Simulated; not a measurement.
## Simulated STM of Rh(100)-p(2x2)-Tl surface alloy

What would an STM show on Rh(100)-p(2x2)-Tl surface alloy at several biases?

Calculated with an electronic-structure code; plane-wave DFT, PBE-D3(BJ), built-in PAW, in the first sound run; inputs show where later runs differ.

Most raw output is cut from this account.

### 1. Starting point

The cell holds 16 atoms: 15 Rh and 1 Tl. Cell: a = 5.374 Å, b = 5.374 Å, c = 23.048 Å, α = 90.0°, β = 90.0°, γ = 90.0°. Vacuum lies along c.

Coordinates:

```cif
data_structure
_symmetry_space_group_name_H-M 'P 1'
_symmetry_Int_Tables_number 1
_cell_length_a 5.3740
_cell_length_b 5.3740
_cell_length_c 23.0480
_cell_angle_alpha 90.000
_cell_angle_beta 90.000
_cell_angle_gamma 90.000
_cell_volume 665.63
loop_
_atom_site_label
_atom_site_type_symbol
_atom_site_fract_x
_atom_site_fract_y
_atom_site_fract_z
_atom_site_occupancy
Rh1 Rh 0.25000 0.25000 0.36880 1
Rh2 Rh 0.25000 0.75000 0.36880 1
Rh3 Rh 0.75000 0.25000 0.36880 1
Rh4 Rh 0.75000 0.75000 0.36880 1
Rh5 Rh 0.00000 0.00000 0.45123 1
Rh6 Rh 0.00000 0.50000 0.45123 1
Rh7 Rh 0.50000 0.00000 0.45123 1
Rh8 Rh 0.50000 0.50000 0.45123 1
Rh9 Rh 0.25000 0.25000 0.53367 1
Rh10 Rh 0.25000 0.75000 0.53367 1
Rh11 Rh 0.75000 0.25000 0.53367 1
Rh12 Rh 0.75000 0.75000 0.53367 1
Rh13 Rh 0.00000 0.00000 0.61611 1
Rh14 Rh 0.00000 0.50000 0.61611 1
Rh15 Rh 0.50000 0.00000 0.61611 1
Tl16 Tl 0.50000 0.50000 0.63120 1
```

### 2. Relaxation

The structure is relaxed first, because levels and dipoles at a surface follow the positions of the outer atoms.

Contents of input.yaml:

```yaml
crystal:
  lattice:
    - [5.374011537, 0.0, 0.0]
    - [0.0, 5.374011537, 0.0]
    - [0.0, 0.0, 23.048]
  atoms:
    - { symbol: Rh, position: [0.25, 0.25, 0.3687955571] }
    - { symbol: Rh, position: [0.25, 0.75, 0.3687955571] }
    - { symbol: Rh, position: [0.75, 0.25, 0.3687955571] }
    - { symbol: Rh, position: [0.75, 0.75, 0.3687955571] }
    - { symbol: Rh, position: [0.0, 0.0, 0.451232211] }
    - { symbol: Rh, position: [0.0, 0.5, 0.451232211] }
    - { symbol: Rh, position: [0.5, 0.0, 0.451232211] }
    - { symbol: Rh, position: [0.5, 0.5, 0.451232211] }
    - { symbol: Rh, position: [0.25, 0.25, 0.533668865] }
    - { symbol: Rh, position: [0.25, 0.75, 0.533668865] }
    - { symbol: Rh, position: [0.75, 0.25, 0.533668865] }
    - { symbol: Rh, position: [0.75, 0.75, 0.533668865] }
    - { symbol: Rh, position: [0.0, 0.0, 0.6161055189] }
    - { symbol: Rh, position: [0.0, 0.5, 0.6161055189] }
    - { symbol: Rh, position: [0.5, 0.0, 0.6161055189] }
    - { symbol: Tl, position: [0.5, 0.5, 0.6312044429] }
kpoints:
  mp_grid: { grid: [5, 5, 1] }
hamiltonian:
  xc: pbe
  dispersion: d3bj
scf:
  occupations: { method: fermi_dirac, width: 0.1 }
  convergence: { dr2_threshold: 1.0e-08 }
efield:
  axis: 3
  dipole_correction: true
  ramp_position: 0.97
  ramp_width: 0.06
relax:
  f_tol: 0.015
  max_steps: 90
  constraints: [{ sites: [0, 1, 2, 3, 4, 5, 6, 7] }]
output:
  write_potential: true
  write_density: true
  volumetric_format: npy
```

Started as:

```sh
$ dft run input.yaml --threads 4 --pin off --max-ram 6144MiB --backend cpu --events-out ev --progress --plain --runs-dir out
```

It took 74 s on 4 threads of Arm Neoverse V2, shared host; peak memory 2.3 GiB; 4.9 min of CPU time.

The steps of the relaxation:

| step | energy less that of the first step (eV) | largest force component (eV/Å) |
| --- | --- | --- |
| 1 | 0.0000 | 0.9853 |
| 2 | -0.1709 | 0.2955 |
| 3 | -0.1987 | 0.0524 |
| 4 | -0.1996 | 0.0095 |

The run keeps the 8 symmetry operations that it works with, so distortions that break them were not tested.

The atoms that moved most (Å):

| atom | dx | dy | dz | length |
| --- | --- | --- | --- | --- |
| Tl16 | 0.000 | 0.000 | 0.333 | 0.333 |
| Rh13 | 0.000 | 0.000 | -0.080 | 0.080 |
| Rh14 | 0.000 | 0.000 | -0.059 | 0.059 |
| Rh15 | 0.000 | 0.000 | -0.059 | 0.059 |
| Rh9 | 0.004 | 0.004 | 0.000 | 0.006 |
| Rh10 | 0.004 | -0.004 | 0.000 | 0.006 |
| Rh11 | -0.004 | 0.004 | 0.000 | 0.006 |
| Rh12 | -0.004 | -0.004 | 0.000 | 0.006 |

Numbers from this step:

| Property | Result |
| --- | --- |
| energy at zero smearing | -107487.1976 eV |
| work function, upper face | 4.673 eV |
| work function, lower face | 5.082 eV |
| dipole along the normal | 0.06516 e·Å |
| step between the vacuum levels | -0.4083 eV |

The relaxation took 4 steps and lowered the energy by 0.20 eV; the largest force on the free atoms ends at 0.0095 eV/Å.

The work function of the upper face is 4.67 eV.

### 3. Images and spectra

This step: plane-wave DFT, PBE-D3(BJ), built-in PAW; Tersoff-Hamann images.

In the Tersoff-Hamann model the current follows the density of the states between the Fermi level and the bias, at the tip's place. That density is a faint tail, so the mesh is dense, empty bands are added and converged tightly, and narrow windows give the spectrum.

Contents of input.yaml:

```yaml
crystal:
  lattice:
    - [5.374011537, 0.0, 0.0]
    - [0.0, 5.374011537, 0.0]
    - [0.0, 0.0, 23.048]
  atoms:
    - { symbol: Rh, position: [0.25, 0.25, 0.3687955571] }
    - { symbol: Rh, position: [0.25, 0.75, 0.3687955571] }
    - { symbol: Rh, position: [0.75, 0.25, 0.3687955571] }
    - { symbol: Rh, position: [0.75, 0.75, 0.3687955571] }
    - { symbol: Rh, position: [0.0, 0.0, 0.451232211] }
    - { symbol: Rh, position: [0.0, 0.5, 0.451232211] }
    - { symbol: Rh, position: [0.5, 0.0, 0.451232211] }
    - { symbol: Rh, position: [0.5, 0.5, 0.451232211] }
    - { symbol: Rh, position: [0.2507416041, 0.2507416041, 0.5336515197] }
    - { symbol: Rh, position: [0.2507416041, 0.7492583959, 0.5336515197] }
    - { symbol: Rh, position: [0.7492583959, 0.2507416041, 0.5336515197] }
    - { symbol: Rh, position: [0.7492583959, 0.7492583959, 0.5336515197] }
    - { symbol: Rh, position: [0.0, 0.0, 0.6126475121] }
    - { symbol: Rh, position: [0.0, 0.5, 0.6135337348] }
    - { symbol: Rh, position: [0.5, 0.0, 0.6135337348] }
    - { symbol: Tl, position: [0.5, 0.5, 0.6456659778] }
kpoints:
  mp_grid: { grid: [12, 12, 1] }
hamiltonian:
  xc: pbe
  dispersion: d3bj
scf:
  occupations: { method: fermi_dirac, width: 0.05 }
  convergence: { dr2_threshold: 1.0e-09 }
  n_extra_bands: 31
efield:
  axis: 3
  dipole_correction: true
  ramp_position: 0.97
  ramp_width: 0.06
output:
  band_densities:
    - { e_range: [-0.2, 0] }
    - { e_range: [-0.7, 0] }
    - { e_range: [-1.5, 0] }
    - { e_range: [0, 0.2] }
    - { e_range: [0, 0.7] }
    - { e_range: [0, 1.5] }
    - { e_range: [-2.0, -1.8] }
    - { e_range: [-1.8, -1.6] }
    - { e_range: [-1.6, -1.4] }
    - { e_range: [-1.4, -1.2] }
    - { e_range: [-1.2, -1.0] }
    - { e_range: [-1.0, -0.8] }
    - { e_range: [-0.8, -0.6] }
    - { e_range: [-0.6, -0.4] }
    - { e_range: [-0.4, -0.2] }
    - { e_range: [0.2, 0.4] }
    - { e_range: [0.4, 0.6] }
    - { e_range: [0.6, 0.8] }
    - { e_range: [0.8, 1.0] }
    - { e_range: [1.0, 1.2] }
    - { e_range: [1.2, 1.4] }
    - { e_range: [1.4, 1.6] }
    - { e_range: [1.6, 1.8] }
    - { e_range: [1.8, 2.0] }
  band_residual_tolerance: 0.0001
  dos: { projected: true, e_range: [-5, 4] }
  write_potential: true
  write_density: true
  volumetric_format: npy
```

Wall time 2.4 min (4 threads); peak memory 4.3 GiB; 9.3 min of CPU time.

This step gave:

```yaml
energy_at_zero_smearing: -107487.1446 eV
work_function_upper_face: 4.682 eV
work_function_lower_face: 5.084 eV
dipole_along_the_normal: 0.06406 e·Å
decay_constant_at_minus_0p2_v: 1.185 Å⁻¹
decay_constant_at_minus_0p7_v: 1.209 Å⁻¹
decay_constant_at_minus_1p5_v: 1.229 Å⁻¹
decay_constant_at_plus_0p2_v: 1.168 Å⁻¹
decay_constant_at_plus_0p7_v: 1.148 Å⁻¹
decay_constant_at_plus_1p5_v: 1.095 Å⁻¹
step_between_the_vacuum_levels: -0.4014 eV
```

Tip height over the top atom over a1 and a2. Constant current at the density 2.453e-04 e/Å^3, sample bias +1.5 V.

Ten even steps from '0' (2.73 Å) to '9' (3.33 Å):
```
000001223332210000
000001233433210000
000012344444321000
000123455555432100
111234567776543211
222345678887654322
223456789998765432
333457899999875433
334457899999875443
333457899999875433
223456789998765432
222345678887654322
111234567776543211
000123455555432100
000012344444321000
000001233433210000
000001223332210000
000001223332210000
```
Columns: a1 from 0 to 0.944; rows upwards: a2 from 0 to 0.944.

Tip height over the top atom over a1 and a2. Constant current at the density 2.893e-07 e/Å^3, sample bias -0.2 V.

Ten even steps from '_' (4.995 Å) to '@' (5.011 Å):
```
****++--::..................::--++**
++++==--......................--==++
==----..____....::::::....____..----
--::..______..::------::..______..::
......______..--++++++--..______....
............--++******++--..........
........::--++**%%%%%%**++--::......
......::--++**%%@@@@@@%%**++--::....
......::--++**%%@@@@@@%%**++--::....
......::--++**%%@@@@@@%%**++--::....
........::--++**%%%%%%**++--::......
............--++******++--..........
......______..--++++++--..______....
--::..______..::------::..______..::
==----..____....::::::....____..----
++++==--......................--==++
****++--::..................::--++**
****++==--..................--==++**
```
Columns: a1 from 0 to 0.944; rows upwards: a2 from 0 to 0.944.

Tip height over the top atom over a1 and a2. Constant current at the density 8.042e-07 e/Å^3, sample bias -0.7 V.

Ten even steps from '_' (4.986 Å) to '@' (5.036 Å):
```
@@@@%%##**==--::......::--==**##%%@@
%%%%##**++--::::......::::--++**##%%
####**++==::::..______..::::==++**##
****++==::....__________....::==++**
====--::..__________________..::--==
----::::..__________________..::::--
::::::..______________________..::::
::....__________________________....
......__________________________....
::....__________________________....
::::::..______________________..::::
----::::..__________________..::::--
====--::..__________________..::--==
****++==::....__________....::==++**
####**++==::::..______..::::==++**##
%%%%##**++--::::......::::--++**##%%
@@@@%%##**==--::......::--==**##%%@@
@@@@%%##**==--::::..::::--==**##%%@@
```
Columns: a1 from 0 to 0.944; rows upwards: a2 from 0 to 0.944.

Tip height over the top atom over a1 and a2. Constant current at the density 1.462e-06 e/Å^3, sample bias -1.5 V.

Ten even steps from '0' (4.95 Å) to '9' (5.06 Å):
```
000012233333221000
000112334443321100
001123345554332110
111223455655432211
122334567776543322
223345678887654332
333456789998765433
334557899999875543
334567899999876543
334557899999875543
333456789998765433
223345678887654332
122334567776543322
111223455655432211
001123345554332110
000112334443321100
000012233333221000
000011233333211000
```
Columns: a1 from 0 to 0.944; rows upwards: a2 from 0 to 0.944.

Density over a1 and a2. Constant height 5 Å over the top atom, sample bias +0.2 V.

Values in units of 1e-7 e/Å³, 12 rows by 16 columns, each cell a mean:
```
1.2 1.2 1.3 1.4 1.5 1.6 1.7 1.8 1.8 1.8 1.7 1.6 1.5 1.4 1.3 1.2
1.3 1.3 1.4 1.5 1.6 1.8 1.9 2.0 2.0 2.0 1.9 1.7 1.6 1.5 1.4 1.3
1.4 1.5 1.6 1.7 1.9 2.0 2.2 2.3 2.4 2.3 2.2 2.0 1.8 1.7 1.5 1.5
1.6 1.6 1.7 1.9 2.1 2.3 2.5 2.7 2.7 2.6 2.5 2.3 2.1 1.9 1.7 1.6
1.7 1.7 1.9 2.1 2.3 2.6 2.8 3.0 3.1 3.0 2.8 2.6 2.3 2.1 1.9 1.7
1.7 1.8 1.9 2.2 2.4 2.7 2.9 3.1 3.2 3.1 2.9 2.7 2.4 2.1 1.9 1.8
1.7 1.8 1.9 2.1 2.4 2.6 2.9 3.0 3.1 3.0 2.9 2.6 2.3 2.1 1.9 1.8
1.6 1.7 1.8 2.0 2.2 2.4 2.7 2.8 2.9 2.8 2.6 2.4 2.2 1.9 1.8 1.7
1.5 1.5 1.6 1.7 1.9 2.1 2.3 2.4 2.5 2.4 2.3 2.1 1.9 1.7 1.6 1.5
1.3 1.4 1.4 1.6 1.7 1.9 2.0 2.1 2.1 2.1 2.0 1.8 1.7 1.5 1.4 1.4
1.2 1.3 1.3 1.4 1.5 1.6 1.7 1.8 1.9 1.8 1.7 1.6 1.5 1.4 1.3 1.3
1.2 1.2 1.3 1.4 1.5 1.6 1.7 1.7 1.8 1.7 1.7 1.6 1.4 1.3 1.3 1.2
```
Columns: a1 from 0 to 0.944; rows upwards: a2 from 0 to 0.944.

Table of local density of states 4 A over the top atom by energy, zero at the Fermi level; values in e/(Å³ eV):

| energy (eV) | mean over the cell | over Tl (atom 16) | over Rh (atom 13) |
| --- | --- | --- | --- |
| -1.90 | 1.9e-6 | 4.6e-6 | 7.6e-7 |
| -1.70 | 2.3e-6 | 4.0e-6 | 2.1e-6 |
| -1.50 | 3.6e-6 | 7.0e-6 | 2.0e-6 |
| -1.30 | 6.3e-6 | 1.1e-5 | 3.4e-6 |
| -1.10 | 9.1e-6 | 1.6e-5 | 5.5e-6 |
| -0.90 | 1.9e-5 | 3.0e-5 | 1.0e-5 |
| -0.70 | 7.7e-6 | 1.1e-5 | 5.9e-6 |
| -0.50 | 1.2e-5 | 1.1e-5 | 1.5e-5 |
| -0.30 | 1.4e-5 | 1.5e-5 | 1.6e-5 |
| -0.10 | 1.6e-5 | 1.8e-5 | 1.6e-5 |
| 0.10 | 1.0e-5 | 2.0e-5 | 5.7e-6 |
| 0.30 | 1.6e-5 | 2.4e-5 | 9.2e-6 |
| 0.50 | 1.6e-5 | 2.7e-5 | 1.0e-5 |
| 0.70 | 1.2e-5 | 2.0e-5 | 9.2e-6 |
| 0.90 | 2.2e-5 | 3.7e-5 | 1.6e-5 |
| 1.10 | 3.4e-5 | 7.4e-5 | 1.5e-5 |
| 1.30 | 1.7e-5 | 2.2e-5 | 1.4e-5 |
| 1.50 | 3.9e-5 | 5.7e-5 | 2.6e-5 |
| 1.70 | 8.4e-5 | 1.2e-4 | 6.4e-5 |
| 1.90 | 5.9e-5 | 1.1e-4 | 3.2e-5 |

States from -1.5 to 0 eV. The planar mean of the window's density by height over the top atom:

| height over the top atom (Å) | planar mean of the window's density (e/Å³) |
| --- | --- |
| 1.50 | 0.00636 |
| 1.75 | 0.00367 |
| 2.00 | 0.00208 |
| 2.25 | 0.00117 |
| 2.50 | 6.5e-4 |
| 2.75 | 3.6e-4 |
| 3.00 | 2.0e-4 |
| 3.25 | 1.1e-4 |
| 3.50 | 5.9e-5 |
| 3.75 | 3.2e-5 |
| 4.00 | 1.7e-5 |
| 4.25 | 9.4e-6 |
| 4.50 | 5.1e-6 |
| 4.75 | 2.7e-6 |
| 5.00 | 1.5e-6 |
| 5.25 | 7.8e-7 |
| 5.50 | 4.2e-7 |
| 5.75 | 2.3e-7 |
| 6.00 | 1.2e-7 |
| 6.25 | 6.6e-8 |
| 6.50 | 3.5e-8 |
| 6.75 | 1.9e-8 |

Projected DOS per atom over height of the atomic layer and energy from the Fermi level. Layers: Rh4 Rh4 Rh4 Rh3 Tl from below.

Values in states/eV, 22 rows by 5 columns, each cell a mean:
```
0.15 0.18 0.19 0.18 0.70
0.22 0.24 0.23 0.21 0.80
0.17 0.23 0.19 0.20 0.72
0.22 0.22 0.20 0.20 0.84
0.23 0.24 0.24 0.25 0.97
0.27 0.23 0.23 0.25 0.78
0.44 0.27 0.28 0.32 0.65
0.83 0.76 0.79 0.59 0.41
1.78 1.98 1.87 1.58 0.44
1.78 1.48 1.33 1.57 0.42
2.32 1.55 1.37 1.91 0.53
2.26 1.25 1.54 2.55 0.59
1.91 1.23 1.37 2.17 0.50
2.31 1.23 1.14 2.09 0.49
2.01 0.87 0.92 1.79 0.42
1.99 1.85 1.80 2.25 0.53
1.62 1.80 1.96 1.63 0.47
1.20 1.27 1.77 1.27 0.57
1.35 1.31 1.32 1.39 0.29
1.34 1.30 1.32 1.39 0.18
1.26 1.70 1.39 0.89 0.14
0.88 2.04 1.77 0.73 0.21
```
Columns: height of the atomic layer (Å) from 8.5 to 14.9 (not evenly spaced); rows upwards: energy from the Fermi level (eV) from -4.97 to 3.92.

Band density in the ca plane at fractional y = 0.500, with atoms of Rh and Tl within 0.2 Å of it.

Values in Å⁻³, 8 rows by 16 columns, each cell a mean:
```
0.00 0.00 0.00 0.05 0.08 0.01 0.01 0.08 0.05 0.01 0.00 0.00 0.00 0.00 0.00 0.00
0.00 0.01 0.00 0.01 0.01 0.00 0.00 0.01 0.01 0.00 0.00 0.00 0.00 0.00 0.00 0.00
0.00 0.01 0.00 0.01 0.02 0.00 0.00 0.00 0.00 0.00 0.00 0.00 0.00 0.00 0.00 0.00
0.00 0.00 0.00 0.05 0.08 0.00 0.00 0.00 0.00 0.00 0.00 0.00 0.00 0.00 0.00 0.00
0.00 0.00 0.00 0.04 0.06 0.00 0.00 0.00 0.00 0.00 0.00 0.00 0.00 0.00 0.00 0.00
0.00 0.01 0.00 0.01 0.01 0.00 0.00 0.00 0.00 0.00 0.00 0.00 0.00 0.00 0.00 0.00
0.00 0.01 0.00 0.01 0.02 0.00 0.00 0.02 0.02 0.00 0.00 0.00 0.00 0.00 0.00 0.00
0.00 0.00 0.00 0.09 0.12 0.01 0.01 0.12 0.07 0.01 0.00 0.00 0.00 0.00 0.00 0.00
```
Columns run along c (16.0 Å, from fractional 0.28 to 0.98 of the cell), rows up along a (5.4 Å). Atoms in or near the plane, at fractional coordinates: Rh at (0.45, 0.00), Rh at (0.45, 0.50), Rh at (0.61, 0.00), Tl at (0.65, 0.50).

Band density in the ca plane at fractional y = 0.500, with atoms of Rh and Tl within 0.2 Å of it.

Ten steps, logarithmic in the rise over the least value, from '0' (0.00 Å⁻³) to '9' (0.75 Å⁻³), each cell a mean:
```
01122212478986310137898753100000000000000000
01122222256764211114677542100000000000000000
01233322123432122212454332100000000000000000
01233332112321112221222222100000000000000000
01223322235543212221111222110000000000000000
01122222357865211111001221110000000000000000
01112212478986310111002221110000000000000000
01122212478876311111001321110000000000000000
01122222246754212211111222110000000000000000
01233332123432112221122222100000000000000000
01233332112321112211233322100000000000000000
01223322235543112113565432100000000000000000
01122222367875311125787643100000000000000000
01111112589997310147999853100000000000000000
```
Columns run along c (16.0 Å, from fractional 0.28 to 0.98 of the cell), rows up along a (5.4 Å). Atoms in or near the plane, at fractional coordinates: Rh at (0.45, 0.00), Rh at (0.45, 0.50), Rh at (0.61, 0.00), Tl at (0.65, 0.50).

Band density in the ca plane at fractional y = 0.500, with atoms of Rh and Tl within 0.2 Å of it.

Ten steps, logarithmic in the rise over the least value, from '0' (0.0 Å⁻³) to '9' (1.8 Å⁻³), each cell a mean:
```
00112212478876311147898753100000000000000000
01122222246653221124687532100000000000000000
01223332123432122212454322100000000000000000
01223332112321122221222222100000000000000000
01123322134542222221111222110000000000000000
00122221357765211111001222110000000000000000
00111112478886311110002221110000000000000000
00112212468876311110002221110000000000000000
01122222246653212211111222110000000000000000
01123322123432122221122222100000000000000000
01223332112321122212343321100000000000000000
01123322234542222113576432100000000000000000
00122222357765311136797642100000000000000000
00112112478986410148999853100000000000000000
```
Columns run along c (16.0 Å, from fractional 0.28 to 0.98 of the cell), rows up along a (5.4 Å). Atoms in or near the plane, at fractional coordinates: Rh at (0.45, 0.00), Rh at (0.45, 0.50), Rh at (0.61, 0.00), Tl at (0.65, 0.50).

By hand: a state at energy E under a flat barrier decays with κ = 0.512 √(barrier in eV) Å⁻¹. For the window at +0.2 V the mean barrier is 4.68 − (+0.10) = 4.58 eV, so κ = 1.10 Å⁻¹ for states at the zone centre; the fit gives 1.17 Å⁻¹. It is larger, as for states with momentum along the surface, which decay faster.

Over the biases and setpoints the corrugation runs from 0.016 to 0.64 Å.

### 4. Varying the input

A run with a changed input: it repeats the earlier run that gave the images with kpoints.mp_grid.grid from [12, 12, 1] to [3, 3, 1]; its output block differs too.

input.yaml, the sections that differ from step 3:

```yaml
kpoints:
  mp_grid: { grid: [3, 3, 1] }
output:
  band_densities: [{ e_range: [-0.7, 0] }, { e_range: [0, 0.7] }]
  write_potential: true
  write_density: true
  volumetric_format: npy
# crystal, hamiltonian, scf, efield: as in step 3
```

Run time: 13 s. Hardware: 4 threads; peak memory 1.6 GiB.

| quantity | this run | earlier run | difference |
| --- | --- | --- | --- |
| work function, upper face (eV) | 4.795 | 4.682 | 0.11 |
| work function, lower face (eV) | 5.215 | 5.084 | 0.13 |
| dipole along the normal (e·Å) | 0.06695 | 0.06406 | 0.0029 |
| decay constant at -0.7 V (Å⁻¹) | 1.205 | 1.209 | -0.0043 |
| corrugation at -0.7 V, setpoint from 3 Å (Å) | 0.3393 | 0.1216 | 0.22 |
| decay constant at +0.7 V (Å⁻¹) | 1.183 | 1.148 | 0.035 |
| corrugation at +0.7 V, setpoint from 3 Å (Å) | 0.3376 | 0.5461 | -0.21 |

What moves beyond 0.01 in its unit (for the dipole 0.5 % and 5e-5 e·Å, for corrugations under 0.1 Å a tenth of their size): corrugation at -0.7 V, setpoint from 3 Å (+0.218 Å), corrugation at +0.7 V, setpoint from 3 Å (-0.208 Å), work function, lower face (+0.131 eV), work function, upper face (+0.113 eV) and dipole along the normal (+0.00289 e·Å), among others.

The change shows in the results, which are not taken further.

[end of part 1 of 2]

[Logs are printed without paths, hosts, clocks, repeated set-up lines and the standing remarks that a program may print on its own settings, such as how far it seeks lower states.]

[Hosts, paths, dates, database ids (printed as entryN), source tags and the programs' standing remarks are cut or masked in the printed files.]
